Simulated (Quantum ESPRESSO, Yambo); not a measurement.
An input for Quantum ESPRESSO 7.5 (GaN (honeycomb monolayer)):

```
&control
  calculation = 'nscf'
  prefix = 'x'
  outdir = 'o'
  pseudo_dir = 'pseudo'
/
&system
  ibrav = 0
  nat = 2
  ntyp = 2
  ecutwfc = 104.0
  nbnd = 71
  force_symmorphic = .true.
/
&electrons
  conv_thr = 1e-9
  electron_maxstep = 80
  diago_full_acc = .true.
  diago_thr_init = 5e-6
/
ATOMIC_SPECIES
  Ga 69.723 Ga.upf
  N 14.007 N.upf
CELL_PARAMETERS angstrom
  3.2780096366 0.0000000000 0.0000000000
  -1.6390048183 2.8388396191 0.0000000000
  0.0000000000 0.0000000000 14.0000000000
ATOMIC_POSITIONS crystal
  Ga 0.3333333333 0.6666666667 0.5000451235
  N 0.6666666667 0.3333333333 0.4999548765
K_POINTS automatic
  6 6 1 0 0 0
```

```sh
OMP_NUM_THREADS=1 mpirun -n 4 pw.x -nk 4 -in pw.in > pw.out
```

**Question.** Estimate wall time and host memory on 4 MPI ranks of Arm Neoverse V1, shared host.

It took 22 s; on shared hardware allow 11 s to 44 s. Peak host memory was 0.73 GiB.

[Paths, hosts, dates, memory and timing lines, banners, echoed tables and standing remarks are left out of the program output.]

[Logs are printed without paths, hosts, clocks, repeated set-up lines and the standing remarks that a program may print on its own settings, such as how far it seeks lower states.]

[Runs of the session that timed out or met a known fault of the program may be left out.]

[Hosts, paths, dates, database ids (printed as entryN), source tags and the programs' standing remarks are cut or masked in the printed files.]
